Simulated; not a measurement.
# Rb3N (model cell, started as BiF3 type): following an unstable mode, part 3 of 3

Wanted: the energy along a soft mode of Rb3N (model cell, started as BiF3 type) and the structure at the end.

DFT PBEsol, scalar-relativistic, plane waves, PAW.

So far. Step 4 (The mode frozen in, largest atomic shift 0.6 Å): The run ends at a pressure of 0.98 GPa, with forces up to 0.14 eV/Å. Step 5 (Energy along the mode, all amplitudes (two of the runs …): The lowest of the steps tried is the last one, at 0.6 Å, 10.1 meV/atom below the parent; the bottom of the well need not coincide with a step.

The structure was built from a prototype and need not be the compound's stable phase.

## Step 6: Relaxing from the distorted cell (continued)

Relaxation path (22 of 46):

```tsv
step	energy less that of the first step (eV)	largest force component (eV/Å)	pressure (GPa)	volume (Å³)
1	0.0000	0.1369	0.98	108.39
3	-0.0652	0.0539	0.44	119.90
5	-0.0905	0.0919	-0.30	138.42
7	-0.1021	0.0698	-0.06	148.75
10	-0.1052	0.0034	0.02	145.97
12	-0.1049	0.0010	0.00	146.92
14	-0.2276	0.0379	0.40	157.00
16	-0.3122	0.1729	0.31	173.84
18	-0.3355	0.1625	0.30	175.99
20	-0.3894	0.0545	0.18	179.91
22	-0.4338	0.0362	0.27	181.40
25	-0.4360	0.0015	0.00	186.26
27	-0.6205	0.0210	0.60	187.32
29	-0.6904	0.0170	0.24	199.35
31	-0.7252	0.0442	0.05	207.24
33	-0.7298	0.0071	-0.02	212.49
35	-0.7301	0.0002	0.00	212.08
37	-0.7850	0.0126	0.11	215.84
40	-0.7903	0.0009	0.00	224.73
42	-0.7972	0.0030	0.01	226.64
44	-0.7970	0.0029	0.00	227.37
46*	-0.7978	0.0001	0.00	227.34
```

Relaxation steps marked * repeat the geometry before them on a plane-wave basis chosen anew for their cell, so energy and pressure can jump there. Other such steps can lie between the rows shown. Relaxation steps 8, 17 were tried and not accepted.

Forces are held to the 8 operations that the run works with; a distortion that breaks them can't arise in this run.

```tsv
cell as run	before	after	change
a (Å)	5.352	8.541	+59.6 %
b (Å)	5.352	5.463	+2.1 %
c (Å)	5.352	8.541	+59.6 %
α (°)	60.00	71.35	+18.9 %
β (°)	60.00	37.30	-37.8 %
γ (°)	60.00	71.35	+18.9 %
volume (Å³/atom)	27.10	56.83	+109.7 %
```

The atoms that moved most (Å, as changes of fractional coordinates times the final cell):

```tsv
atom	dx	dy	dz	length
N1	0.000	-2.579	0.000	2.579
Rb4	0.000	1.083	0.000	1.083
Rb3	0.000	0.748	0.000	0.748
Rb2	0.000	0.748	0.000	0.748
```

Final coordinates:

```xyz
4
Lattice="0.0000 7.6175 3.8629 3.8629 0.0000 3.8629 3.8629 7.6175 0.0000" Properties=species:S:1:pos:R:3 pbc="T T T"
N     0.0000   -3.7872    0.0000
Rb    1.9314    4.5729    1.9314
Rb    5.7943   12.1904    5.7943
Rb    3.8629    8.8666    3.8629
```

Numbers from this step:

| Item | Value |
| --- | --- |
| pressure | 5.91e-4 GPa |
| volume per atom | 56.83 Å³ |

The distorted start has space group I4mm; the relaxation ends in I4mm.

## Step 7: Modes of the new phase

A relaxed structure may still be a saddle point, so its zone-centre modes are computed. No field response is asked, since the mesh shows no gap.

Input file input.yaml:

```yaml
crystal:
  lattice:
    - [0.0, 7.6175235692, 3.8628996116]
    - [3.8628996116, 0.0, 3.8628996116]
    - [3.8628996116, 7.6175235692, 0.0]
  atoms:
    - { symbol: "N", position: [-0.2485873863, 0.2485873863, -0.2485873863] }
    - { symbol: Rb, position: [0.3001577928, 0.1998422072, 0.3001577928] }
    - { symbol: Rb, position: [0.8001577928, 0.6998422072, 0.8001577928] }
    - { symbol: Rb, position: [0.5819883576, 0.4180116424, 0.5819883576] }
kpoints:
  mp_grid: { grid: [8, 8, 8] }
hamiltonian:
  xc: pbesol
scf:
  occupations: { method: methfessel_paxton, width: 0.15 }
output:
  eigenvalues: true
phonons:
  method: dfpt
```

Command:

```console
> dft run input.yaml --threads 4 --pin off --max-ram 7168MiB --backend cpu --events-out ev --progress --plain --runs-dir out
```

Numbers of over 12 decimals in the logs are rounded to 6 here.

What it wrote:

```text
zone centre: on kpoints.mp_grid the ground state, and the responses unless they are solved on pairs of k-points, stand on 150 of the mesh's 512 k-points, reduced under 2 symmetry operations, with k and −k counted as one. Each operation leaves every solved displacement unchanged or reverses it
[...]
Crystal: 4 atoms, lattice volume = 227.337 Å³
Basis set: ecut = 420 eV, 4449 PW (Γ), exchange–correlation on 120×120×120 points (8 copies of the dense FFT grid, shifted against one another)
Bands: 20, of which v1, the nominal top of the filled ones, is band 16 counted from 1 (15 counted from 0)
Symmetry: 8 space group operations
k-points: 150 of 512 (irreducible under 2 space group operations, time reversal used)
[...]
SCF iter   1: F=—  HF=-10027.235278 eV  |F-HF|=—  |Δ(HF+E_count)|=         —  Δρ=2.02e-2  dr2=2.20e0  ethr=1.77e-3  ⟨swp⟩=8.3  Hψ=15704  notcnv=0
[...]
SCF iter  12: F=-10027.070338 eV  HF=-10027.070338 eV  |F-HF|=1.82e-12  |Δ(HF+E_count)|=  1.82e-11  S|Δr|=    0.00e0  Δρ=5.31e-8  dr2=7.03e-12  ethr=1.00e-12  ⟨swp⟩=6.0  Hψ=15256  notcnv=0
SCF 1 converged in 12 iterations: F = -10027.070338 eV  dr2 = 7.03e-12
[...]
DFPT response loops at Γ: preconditioner auto → none (partly filled bands, converged f_vac=0.210); β = 0.50; Broyden in place of MSR1
SCF converged after 12 iterations
[...]
Free energy (F): -10027.070338 eV
[...]
Internal energy: -10027.069447 eV  (E = F + TS)
E sigma→0 (E₀):  -10027.070115 eV
Entropy (-TS):   -0.000891 eV (-0.223 meV/atom)
Fermi energy:    2.414894 eV
[...]
--- Band table (eV; the first three rows and the last of 150) ---
  k-point 0: bands = [... 12 lower, -8.1306, 1.3422, 1.9934, 2.4074, 2.4074, 3.5757, 4.2938, 5.3429]
  k-point 1: bands = [... 12 lower, -8.0197, 1.4237, 1.9509, 2.3983, 2.4059, 3.6066, 4.3861, 5.1368]
  k-point 2: bands = [... 12 lower, -7.8038, 1.5959, 1.9123, 2.3769, 2.4072, 3.6790, 4.5279, 4.6711]
  k-point 149: bands = [... 12 lower, -7.2928, 1.6069, 1.6250, 2.0918, 3.7358, 3.9124, 4.1285, 4.4222]
--- Phonons (Γ-DFPT): 6 representative perturbations + reference, on 150 of 512 k-points (Σ response iterations 22) ---
  k mesh reduced under 2 symmetry operations, with k and −k counted as one. Each operation leaves every solved displacement unchanged or reverses it
  ASR residual: 1.444e-4 → 0.000e0 eV/Å²; symmetrization residual: 8.078e-7 eV/Å²
  ASR residual per site (eV/Å²): 1.44e-4 4.96e-5 4.96e-5 3.59e-5
[...]
non-analytic LO–TO correction: not included (Born effective charges unavailable; polar crystals: no LO–TO splitting at Γ)
```

Run time: 99 s. Hardware: 4 threads of Intel Xeon 6975P-C (Granite Rapids), shared host; peak memory 2.6 GiB.

This step gave:

```yaml
sum_rule_residual_before_enforcement: 1.44e-4 eV/Å²
point_group: 4mm
highest_optical_mode_at_the_zone_centre_no_lo_to_term: 277.6 cm⁻¹
lowest_optical_zone_centre_mode: 12.13 cm⁻¹
```

Patterns of degenerate modes are one choice out of their space. Modes at Γ, with each element's share of the kinetic energy:

```tsv
mode	frequency (cm⁻¹)	symmetry	N %	Rb %
1	0.0	acoustic	5	95
2	0.0	acoustic	5	95
3	0.0	acoustic	5	95
4	12.1	B1	0	100
5	27.2	E	1	99
6	27.2	E	1	99
7	66.9	E	9	91
8	66.9	E	9	91
9	89.8	A1	4	96
10	199.6	E	85	15
11	199.6	E	85	15
12	277.6	A1	91	9
```

Displacements in mode 4 (12.1 cm⁻¹), the largest set to 1:
```
N1   0.00  0.00  0.00
Rb2  0.00  1.00  0.00
Rb3  0.00 -1.00  0.00
Rb4  0.00  0.00  0.00
```

Displacements in mode 10 (199.6 cm⁻¹), the largest set to 1:
```
N1  -0.01  0.00  1.00
Rb2  0.09  0.00 -0.08
Rb3 -0.09  0.00 -0.08
Rb4  0.00  0.00  0.00
```

Before it was imposed, the acoustic sum rule was missed by 1.4e-4 eV/Å². Small misses are needed for a sound result but don't prove that mesh and cutoff are converged. The lowest optical mode is real, 12.1 cm⁻¹.

## Step 8: Results

* unstable mode of the parent: q = (0, 0, 0), 85i cm⁻¹
* depth at the lowest point sampled: 10.1 meV/atom
* largest atomic shift at that point: 0.6 Å
* space group reached (within 0.01 Å): I4mm
* energy gained over the parent (first relaxation, on the mesh of the frozen mode): 209 meV/atom
* volume per atom, phase reached: 56.8 Å³
* lowest optical zone-centre mode, phase reached: 12.1 cm⁻¹
* highest optical mode at the zone centre (no LO-TO term), phase reached: 278 cm⁻¹

Along this mode the structure falls into I4mm, 209 meV/atom below the parent. At the parent's cell the well is 10.07 meV/atom deep on the steps tried, with its lowest point at a shift of 0.6 Å. That is the last step tried, so the steps alone don't bracket the bottom of the well. Relaxing atoms and cell changes the gain by +198.97 meV/atom against the lowest step (energies at zero smearing). Most of the total comes from this relaxation. The new phase has no imaginary mode at the zone centre of its cell; other wavevectors were not checked. Of the 6 patterns followed to their end from this parent, this one ends 93.5 meV/atom above the lowest, P2_1/m. Each path keeps the symmetry of its pattern, so a lower phase may lie along a pattern not tried. With no gap, or one that is small against the smearing, the frequencies hang on the k mesh and the smearing, most of all near Kohn anomalies. The program warns that the interpolation holds no quadrupole term, so branches close to Γ can be off in this crystal. The volume moved by more than a tenth on the k mesh of the start, so the energy gain is rough. An optical mode within 15 cm⁻¹ of zero is at the mercy of small errors in the force constants, and even its sign is uncertain. A phonon run warned that its eigensolver left some bands unconverged in a pass. The starting cell was built on a prototype and not taken from a measurement, so the phase need not exist.

[Logs are printed without paths, hosts, clocks, repeated set-up lines and the standing remarks that a program may print on its own settings, such as how far it seeks lower states.]

[Hosts, paths, dates, database ids (printed as entryN), source tags and the programs' standing remarks are cut or masked in the printed files.]
